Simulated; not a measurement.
```xyz
8
Lattice="6.980 0.000 0.000 -3.490 6.044 0.000 0.000 0.000 35.915" Properties=species:S:1:pos:R:3 subject="The BiCl3 monolayer between two gates" method="plane-wave DFT, PBE-D3(BJ), built-in PAW (and 1 further level or step)" program="unnamed code" settings_of_one_run="cutoff 420 eV, 30×30×1 k-mesh, Fermi-Dirac occupations, smearing width 0.02585 eV, 1 layers, stack BiCl3 monolayer, gates two, alike, added electrons 0, PAW set soft 2, distance from the layer to a gate 6 Å" cost="11 runs, 46 min in all on 4 threads of Arm Neoverse V2, shared host (the runs of this entry)" notes="The program’s warnings: xc potential rough in thin density. Spin-orbit coupling is left out, which matters for the bands of elements this heavy." gap_with_uncharged_gates="3.42 eV" gate_voltage_at_6x1e13_holes_per_cm2="-4.56 V" fermi_level_shift_at_6x1e13_holes_per_cm2="-1.72 eV" gate_voltage_at_11x1e13_electrons_per_cm2="+7.12 V" fermi_level_shift_at_11x1e13_electrons_per_cm2="+1.97 eV" total_capacitance_near_9x1e13_electrons_per_cm2="3.30 µF/cm²" mean_quantum_capacitance_near_9x1e13_electrons_per_cm2="72 µF/cm²"
Cl    4.506    0.000   16.400
Cl   -2.253    3.903   16.400
Cl    1.237    2.142   16.400
Bi    0.000    4.030   17.957
Bi    3.490    2.015   17.957
Cl    2.473    0.000   19.515
Cl   -1.237    2.142   19.515
Cl    2.253    3.903   19.515
```

[Logs are printed without paths, hosts, clocks, repeated set-up lines and the standing remarks that a program may print on its own settings, such as how far it seeks lower states.]

[Hosts, paths, dates, database ids (printed as entryN), source tags and the programs' standing remarks are cut or masked in the printed files.]

[Maps of the electrostatic potential energy from the program leave out the sawtooth potential of an applied field or a dipole correction, so their vacuum need not be flat; planar profiles and work functions include it.]
